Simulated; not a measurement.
# Simulated STM of Ag(100)-(2x1)-Sn, bridge site

Aim: Tersoff-Hamann images and vacuum spectra of Ag(100)-(2x1)-Sn, bridge site.

Main program and level: unnamed code; plane-wave DFT, PBE-D3(BJ), built-in PAW, in the first sound run; inputs show where later runs differ.

Most raw output is cut from this account.

### Step 1. Starting point

The cell holds 9 atoms: 8 Ag and 1 Sn. Cell: a = 5.784 Å, b = 2.892 Å, c = 25.644 Å, α = 90.0°, β = 90.0°, γ = 90.0°. Vacuum lies along c.

### Step 2. Relaxing the slab

The structure is relaxed first, because levels and dipoles at a surface follow the positions of the outer atoms.

Input file input.yaml:

```yaml
crystal:
  lattice:
    - [5.7841334701, 0.0, 0.0]
    - [0.0, 2.8920667351, 0.0]
    - [0.0, 0.0, 25.6444245356]
  atoms:
    - { symbol: Ag, position: [0.25, 0.5, 0.3314560632] }
    - { symbol: Ag, position: [0.75, 0.5, 0.3314560632] }
    - { symbol: Ag, position: [0.0, 0.0, 0.4112004925] }
    - { symbol: Ag, position: [0.5, 0.0, 0.4112004925] }
    - { symbol: Ag, position: [0.25, 0.5, 0.4909449219] }
    - { symbol: Ag, position: [0.75, 0.5, 0.4909449219] }
    - { symbol: Ag, position: [0.0, 0.0, 0.5706893512] }
    - { symbol: Ag, position: [0.5, 0.0, 0.5706893512] }
    - { symbol: Sn, position: [0.25, 0.0, 0.6685439368] }
kpoints:
  mp_grid: { grid: [5, 10, 1] }
hamiltonian:
  xc: pbe
  dispersion: d3bj
scf:
  occupations: { method: fermi_dirac, width: 0.1 }
  convergence: { dr2_threshold: 1.0e-08 }
efield:
  axis: 3
  dipole_correction: true
  ramp_position: 0.97
  ramp_width: 0.06
relax:
  f_tol: 0.015
  max_steps: 90
  constraints: [{ sites: [0, 1, 2, 3] }]
output:
  write_potential: true
  write_density: true
  volumetric_format: npy
```

The run is started by

```console
$ dft run input.yaml --threads 4 --pin off --max-ram 6144MiB --backend cpu --events-out ev --progress --plain --runs-dir out
```

Elapsed: 1.8 min, on 4 threads of Arm Neoverse N1, shared host; peak memory 1.4 GiB; 7 min of CPU time.

The steps of the relaxation:

```tsv
step	energy less that of the first step (eV)	largest force component (eV/Å)
1	0.0000	0.4176
2	-0.0391	0.0669
3	-0.0405	0.0132
```

Forces are held to the 4 operations that the run works with; a distortion that breaks them can't arise in this run.

The atoms that moved most (Å):

```tsv
atom	dx	dy	dz	length
Sn9	0.000	0.000	-0.135	0.135
Ag7	-0.039	0.000	0.017	0.043
Ag8	0.039	0.000	0.017	0.043
Ag6	0.000	0.000	-0.006	0.006
```

Final coordinates:

```cif
data_structure
_symmetry_space_group_name_H-M 'P 1'
_symmetry_Int_Tables_number 1
_cell_length_a 5.7841
_cell_length_b 2.8921
_cell_length_c 25.6444
_cell_angle_alpha 90.000
_cell_angle_beta 90.000
_cell_angle_gamma 90.000
_cell_volume 428.98
loop_
_atom_site_label
_atom_site_type_symbol
_atom_site_fract_x
_atom_site_fract_y
_atom_site_fract_z
_atom_site_occupancy
Ag1 Ag 0.25000 0.50000 0.33146 1
Ag2 Ag 0.75000 0.50000 0.33146 1
Ag3 Ag 0.00000 0.00000 0.41120 1
Ag4 Ag 0.50000 0.00000 0.41120 1
Ag5 Ag 0.25000 0.50000 0.49112 1
Ag6 Ag 0.75000 0.50000 0.49070 1
Ag7 Ag 0.99328 0.00000 0.57137 1
Ag8 Ag 0.50672 0.00000 0.57137 1
Sn9 Sn 0.25000 0.00000 0.66329 1
```

Numbers from this step:

```yaml
energy_at_zero_smearing: -66750.6738 eV
work_function_upper_face: 4.164 eV
work_function_lower_face: 4.279 eV
dipole_along_the_normal: 0.01063 e·Å
step_between_the_vacuum_levels: -0.1150 eV
```

The relaxation took 3 steps and lowered the energy by 0.041 eV; the largest force on the free atoms ends at 0.013 eV/Å.

The work function of the upper face is 4.16 eV.

### Step 3. Images and spectra

This step: plane-wave DFT, PBE-D3(BJ), built-in PAW; Tersoff-Hamann images.

In the Tersoff-Hamann model the current follows the density of the states between the Fermi level and the bias, at the tip's place. That density is a faint tail, so the mesh is dense, empty bands are added and converged tightly, and narrow windows give the spectrum.

Input file input.yaml:

```yaml
crystal:
  lattice:
    - [5.7841334701, 0.0, 0.0]
    - [0.0, 2.8920667351, 0.0]
    - [0.0, 0.0, 25.6444245356]
  atoms:
    - { symbol: Ag, position: [0.25, 0.5, 0.3314560632] }
    - { symbol: Ag, position: [0.75, 0.5, 0.3314560632] }
    - { symbol: Ag, position: [0.0, 0.0, 0.4112004925] }
    - { symbol: Ag, position: [0.5, 0.0, 0.4112004925] }
    - { symbol: Ag, position: [0.25, 0.5, 0.4911243162] }
    - { symbol: Ag, position: [0.75, 0.5, 0.4906976524] }
    - { symbol: Ag, position: [-0.0067213595, 0.0, 0.571370662] }
    - { symbol: Ag, position: [0.5067213595, 0.0, 0.571370662] }
    - { symbol: Sn, position: [0.25, 0.0, 0.6632856822] }
kpoints:
  mp_grid: { grid: [10, 20, 1] }
hamiltonian:
  xc: pbe
  dispersion: d3bj
scf:
  occupations: { method: fermi_dirac, width: 0.05 }
  convergence: { dr2_threshold: 1.0e-09 }
  n_extra_bands: 20
efield:
  axis: 3
  dipole_correction: true
  ramp_position: 0.97
  ramp_width: 0.06
output:
  band_densities:
    - { e_range: [-0.2, 0] }
    - { e_range: [-0.7, 0] }
    - { e_range: [-1.5, 0] }
    - { e_range: [0, 0.2] }
    - { e_range: [0, 0.7] }
    - { e_range: [0, 1.5] }
    - { e_range: [-2.0, -1.8] }
    - { e_range: [-1.8, -1.6] }
    - { e_range: [-1.6, -1.4] }
    - { e_range: [-1.4, -1.2] }
    - { e_range: [-1.2, -1.0] }
    - { e_range: [-1.0, -0.8] }
    - { e_range: [-0.8, -0.6] }
    - { e_range: [-0.6, -0.4] }
    - { e_range: [-0.4, -0.2] }
    - { e_range: [0.2, 0.4] }
    - { e_range: [0.4, 0.6] }
    - { e_range: [0.6, 0.8] }
    - { e_range: [0.8, 1.0] }
    - { e_range: [1.0, 1.2] }
    - { e_range: [1.2, 1.4] }
    - { e_range: [1.4, 1.6] }
    - { e_range: [1.6, 1.8] }
    - { e_range: [1.8, 2.0] }
  band_residual_tolerance: 0.0001
  dos: { projected: true, e_range: [-5, 4] }
  write_potential: true
  write_density: true
  volumetric_format: npy
```

Run time: 3.5 min. Hardware: 4 threads; peak memory 3.1 GiB; 14 min of CPU time.

This step gave:

| Property | Result |
| --- | --- |
| energy at zero smearing | -66750.6685 eV |
| work function, upper face | 4.133 eV |
| work function, lower face | 4.292 eV |
| dipole along the normal | 0.01466 e·Å |
| decay constant at -0.2 V | 1.116 Å⁻¹ |
| decay constant at -0.7 V | 1.136 Å⁻¹ |
| decay constant at -1.5 V | 1.168 Å⁻¹ |
| decay constant at +0.2 V | 1.163 Å⁻¹ |
| decay constant at +0.7 V | 1.084 Å⁻¹ |
| decay constant at +1.5 V | 1.021 Å⁻¹ |
| step between the vacuum levels | -0.1585 eV |

Tip height over the top atom over a1 and a2. Constant current at the density 4.351e-07 e/Å^3, sample bias +0.2 V.

Ten even steps from '0' (4.70 Å) to '9' (5.17 Å):
```
67899999876431000134
67899999876431000134
67899999876431000134
67899999876431000134
67899999876431000134
67899999876431000134
67899999876431000134
67899999876431000134
67899999876431000134
67899999876431000134
67899999876431000134
67899999876431000134
67899999876431000134
67899999876431000134
67899999876431000134
67899999876431000134
67899999876431000134
67899999876431000134
67899999876431000134
67899999876431000134
```
Columns: a1 from 0 to 0.95; rows upwards: a2 from 0 to 0.95.

Tip height over the top atom over a1 and a2. Constant current at the density 2.327e-04 e/Å^3, sample bias +0.7 V.

Ten even steps from '_' (2.08 Å) to '@' (3.33 Å):
```
##%%@@@@@@@@@@@@@@%%##**==--......--==**
##%%@@@@@@@@@@@@@@%%##**==--......--==**
##%%%%@@@@@@@@@@%%%%##**==--..__..--==**
##%%%%@@@@@@@@@@%%%%##++==::..__..::==++
##%%%%@@@@@@@@@@%%%%##++==::..__..::==++
**##%%@@@@@@@@@@%%##**++==::..__..::==++
**##%%@@@@@@@@@@%%##**++==::______::==++
**##%%%%@@@@@@%%%%##**++--::______::--++
**##%%%%@@@@@@%%%%##**++--::______::--++
**##%%%%@@@@@@%%%%##**++--::______::--++
**##%%%%@@@@@@%%%%##**++--::______::--++
**##%%%%@@@@@@%%%%##**++--::______::--++
**##%%@@@@@@@@@@%%##**++==::______::==++
**##%%@@@@@@@@@@%%##**++==::..__..::==++
##%%%%@@@@@@@@@@%%%%##++==::..__..::==++
##%%%%@@@@@@@@@@%%%%##++==::..__..::==++
##%%%%@@@@@@@@@@%%%%##**==--..__..--==**
##%%@@@@@@@@@@@@@@%%##**==--......--==**
##%%@@@@@@@@@@@@@@%%##**==--......--==**
##%%@@@@@@@@@@@@@@%%##**==--......--==**
```
Columns: a1 from 0 to 0.95; rows upwards: a2 from 0 to 0.95.

Tip height over the top atom over a1 and a2. Constant current at the density 3.050e-06 e/Å^3, sample bias +0.7 V.

Ten even steps from '_' (4.64 Å) to '@' (5.20 Å):
```
**##%%@@@@@@@@@@%%##**++--..______..--++
**##%%@@@@@@@@@@%%##**++--..______..--++
**##%%@@@@@@@@@@%%##**==--..______..--==
**##%%@@@@@@@@@@%%##**==--..______..--==
**##%%@@@@@@@@@@%%##**==--..______..--==
**##%%@@@@@@@@@@%%##**==--..______..--==
**##%%@@@@@@@@@@%%##**==--..______..--==
**##%%@@@@@@@@@@%%##**==--..______..--==
**##%%@@@@@@@@@@%%##**==--..______..--==
**##%%@@@@@@@@@@%%##**==--..______..--==
**##%%@@@@@@@@@@%%##**==--..______..--==
**##%%@@@@@@@@@@%%##**==--..______..--==
**##%%@@@@@@@@@@%%##**==--..______..--==
**##%%@@@@@@@@@@%%##**==--..______..--==
**##%%@@@@@@@@@@%%##**==--..______..--==
**##%%@@@@@@@@@@%%##**==--..______..--==
**##%%@@@@@@@@@@%%##**==--..______..--==
**##%%@@@@@@@@@@%%##**++--..______..--++
**##%%@@@@@@@@@@%%##**++--..______..--++
**##%%@@@@@@@@@@%%##**++--..______..--++
```
Columns: a1 from 0 to 0.95; rows upwards: a2 from 0 to 0.95.

Tip height over the top atom over a1 and a2. Constant current at the density 5.194e-05 e/Å^3, sample bias -0.2 V.

Values in Å, 12 rows by 16 columns, each cell a mean:
```
3.01 3.14 3.22 3.28 3.29 3.27 3.21 3.12 2.96 2.78 2.57 2.37 2.28 2.40 2.61 2.82
3.00 3.13 3.21 3.27 3.28 3.26 3.20 3.11 2.95 2.77 2.56 2.36 2.26 2.39 2.60 2.81
2.99 3.11 3.20 3.25 3.27 3.25 3.19 3.10 2.94 2.76 2.55 2.34 2.25 2.37 2.58 2.79
2.97 3.10 3.18 3.24 3.26 3.23 3.17 3.08 2.92 2.74 2.52 2.32 2.22 2.35 2.56 2.77
2.96 3.08 3.17 3.23 3.24 3.22 3.16 3.07 2.91 2.72 2.51 2.30 2.20 2.33 2.55 2.76
2.95 3.08 3.17 3.22 3.24 3.21 3.15 3.06 2.90 2.72 2.50 2.29 2.19 2.32 2.54 2.75
2.95 3.08 3.17 3.22 3.24 3.22 3.16 3.06 2.90 2.72 2.51 2.29 2.20 2.33 2.54 2.75
2.97 3.09 3.18 3.23 3.25 3.23 3.17 3.07 2.91 2.73 2.52 2.31 2.21 2.34 2.56 2.77
2.98 3.11 3.19 3.25 3.26 3.24 3.18 3.09 2.93 2.75 2.54 2.33 2.23 2.36 2.57 2.78
3.00 3.12 3.21 3.26 3.28 3.26 3.20 3.11 2.95 2.77 2.56 2.35 2.26 2.38 2.59 2.80
3.01 3.13 3.22 3.27 3.29 3.27 3.21 3.12 2.96 2.78 2.57 2.37 2.27 2.40 2.61 2.81
3.01 3.14 3.23 3.28 3.29 3.27 3.21 3.12 2.96 2.79 2.58 2.37 2.28 2.41 2.61 2.82
```
Columns: a1 from 0 to 0.95; rows upwards: a2 from 0 to 0.95.

Density over a1 and a2. Constant height 5 Å over the top atom, sample bias -0.7 V.

Ten even steps from '_' (1.14 × 1e-6 e/Å³) to '@' (3.45 × 1e-6 e/Å³):
```
==**##%%@@@@@@%%##**==--..__________..--
==**##%%@@@@@@%%##**==--..__________..--
==**##%%@@@@@@%%##**==--..__________..--
==**##%%@@@@@@%%##**==--..__________..--
==**##%%@@@@@@%%##**==--..__________..--
==**##%%@@@@@@%%##**==--..__________..--
==**##%%@@@@@@%%##**==--..__________..--
==**##%%@@@@@@%%##**==--..__________..--
==**##%%@@@@@@%%##**==--..__________..--
==**##%%@@@@@@%%##**==--..__________..--
==**##%%@@@@@@%%##**==--..__________..--
==**##%%@@@@@@%%##**==--..__________..--
==**##%%@@@@@@%%##**==--..__________..--
==**##%%@@@@@@%%##**==--..__________..--
==**##%%@@@@@@%%##**==--..__________..--
==**##%%@@@@@@%%##**==--..__________..--
==**##%%@@@@@@%%##**==--..__________..--
==**##%%@@@@@@%%##**==--..__________..--
==**##%%@@@@@@%%##**==--..__________..--
==**##%%@@@@@@%%##**==--..__________..--
```
Columns: a1 from 0 to 0.95; rows upwards: a2 from 0 to 0.95.

The local density of states 4 A over the top atom by energy, zero at the Fermi level; values in e/(Å³ eV):

```tsv
energy (eV)	mean over the cell	over Sn (atom 9)
-1.90	5.8e-6	1.0e-5
-1.70	8.3e-6	1.6e-5
-1.50	1.3e-5	2.4e-5
-1.30	1.6e-5	2.8e-5
-1.10	1.4e-5	2.3e-5
-0.90	2.2e-5	3.7e-5
-0.70	1.7e-5	2.9e-5
-0.50	4.4e-5	8.0e-5
-0.30	3.2e-5	5.6e-5
-0.10	2.9e-5	4.9e-5
0.10	2.3e-5	3.7e-5
0.30	2.4e-5	4.7e-5
0.50	6.4e-5	1.2e-4
0.70	3.3e-5	5.0e-5
0.90	7.1e-5	1.3e-4
1.10	2.8e-5	3.9e-5
1.30	9.5e-5	1.6e-4
1.50	1.0e-4	2.0e-4
1.70	8.0e-5	1.6e-4
1.90	1.3e-4	2.2e-4
```

States from 0 to 0.7 eV. Planar mean of the window's density against height over the top atom:

```tsv
height over the top atom (Å)	planar mean of the window's density (e/Å³)
1.50	0.00481
1.75	0.00303
2.00	0.00185
2.25	0.00111
2.50	6.6e-4
2.75	3.9e-4
3.00	2.3e-4
3.25	1.4e-4
3.50	8.0e-5
3.75	4.7e-5
4.00	2.7e-5
4.25	1.6e-5
4.50	9.1e-6
4.75	5.3e-6
5.00	3.0e-6
5.25	1.8e-6
5.50	1.0e-6
5.75	5.9e-7
6.00	3.4e-7
6.25	2.0e-7
6.50	1.1e-7
6.75	6.6e-8
7.00	3.9e-8
```

Projected DOS per atom over height of the atomic layer and energy from the Fermi level. Layers: Ag2 Ag2 Ag2 Ag2 Sn from below.

Ten even steps from '_' (0.10 states/eV) to '@' (4.39 states/eV), each cell a mean:
```
__________
__________
__________
__________
________..
________::
________..
________..
________..
________..
________..
________::
________..
__________
________..
__________
::::....__
@@@@%%++__
@@++####__
@@++++@@__
%%####@@__
++******__
```
Columns: height of the atomic layer (Å) from 8.5 to 17.0 (not evenly spaced); rows upwards: energy from the Fermi level (eV) from -4.97 to 3.92.

Band density in the ca plane at fractional y = 0.000, with atoms of Ag and Sn within 0.2 Å of it.

Ten steps, logarithmic in the rise over the least value, from '0' (0.00 × 1e-2 Å⁻³) to '9' (1.93 × 1e-2 Å⁻³), each cell a mean:
```
55555578975555566689865666554321100000000000
55555555555555566677665554443211000000000000
66554455555555556666665443322110000000000000
66554455555555556666665443322110000000000000
66554455555555556666665443322110000000000000
55555565655555566677665554443211000000000000
55555578975555566689865666654321100000000000
55555579976555555699956777766432100000000000
55555567765555555578756777776543210000000000
55555544455555555555557766677653210000000000
55555555444455555555567667757654210000000000
55555555444455555555567667757654210000000000
55555544455555555555557766677653210000000000
55555567765555555578756777776543210000000000
55555579976555555699956777765432100000000000
```
Columns run along c (16.0 Å, from fractional 0.31 to 0.93 of the cell), rows up along a (5.8 Å). Atoms in or near the plane, at fractional coordinates: Ag at (0.41, 0.00), Ag at (0.41, 0.50), Ag at (0.57, 0.99), Ag at (0.57, 0.51), Sn at (0.66, 0.25).

Band density in the ca plane at fractional y = 0.000, with atoms of Ag and Sn within 0.2 Å of it.

Ten steps, logarithmic in the rise over the least value, from '0' (0.00 × 1e-2 Å⁻³) to '9' (8.97 × 1e-2 Å⁻³), each cell a mean:
```
45444578865555555689865555554321100000000000
55544456655555556677655444433211000000000000
55554445555555555555554433221110000000000000
55554445555555555555544332211100000000000000
55554445555555555555554433222110000000000000
55544456655555556677655444433211000000000000
45444578875555555689865555554321100000000000
44444579975555555699955677765432100000000000
44444467765555554578756777776543110000000000
45554445555555554456557766667653210000000000
55554444444555554444567657757653210000000000
55554444444555554444567657757653210000000000
45554445555555554456557766667653210000000000
44444467765555554578756777776543110000000000
44444579975555555699955677665432100000000000
```
Columns run along c (16.0 Å, from fractional 0.31 to 0.93 of the cell), rows up along a (5.8 Å). Atoms in or near the plane, at fractional coordinates: Ag at (0.41, 0.00), Ag at (0.41, 0.50), Ag at (0.57, 0.99), Ag at (0.57, 0.51), Sn at (0.66, 0.25).

Band density in the ca plane at fractional y = 0.000, with atoms of Ag and Sn within 0.2 Å of it.

Ten steps, logarithmic in the rise over the least value, from '0' (0.00 Å⁻³) to '9' (0.19 Å⁻³), each cell a mean:
```
44444478875544455689865555544321000000000000
45444456655544555577655444332210000000000000
55544444555444555555554333221100000000000000
55544444444444555555544332211100000000000000
55544444555444555555554333221100000000000000
45444456655544555577655444332210000000000000
44444478875544455689865555544321000000000000
44444479975544444689955667665432100000000000
44444467765544444578756777776542100000000000
45544445554444444456567766667643210000000000
55544444444444444445567657757653210000000000
55544444444444444445567657757653210000000000
45544445554444444456567765667643210000000000
44444467765544444578756777776542100000000000
44444479975544444689955667665432100000000000
```
Columns run along c (16.0 Å, from fractional 0.31 to 0.93 of the cell), rows up along a (5.8 Å). Atoms in or near the plane, at fractional coordinates: Ag at (0.41, 0.00), Ag at (0.41, 0.50), Ag at (0.57, 0.99), Ag at (0.57, 0.51), Sn at (0.66, 0.25).

By hand: a state at energy E under a flat barrier decays with κ = 0.512 √(barrier in eV) Å⁻¹. For the window at +0.2 V the mean barrier is 4.13 − (+0.10) = 4.03 eV, so κ = 1.03 Å⁻¹ for states at the zone centre; the fit gives 1.16 Å⁻¹. It is larger, as for states with momentum along the surface, which decay faster.

Over the biases and setpoints the corrugation runs from 0.46 to 1.4 Å.

(Continued in part 2 of 2.)

[Logs are printed without paths, hosts, clocks, repeated set-up lines and the standing remarks that a program may print on its own settings, such as how far it seeks lower states.]

[Hosts, paths, dates, database ids (printed as entryN), source tags and the programs' standing remarks are cut or masked in the printed files.]
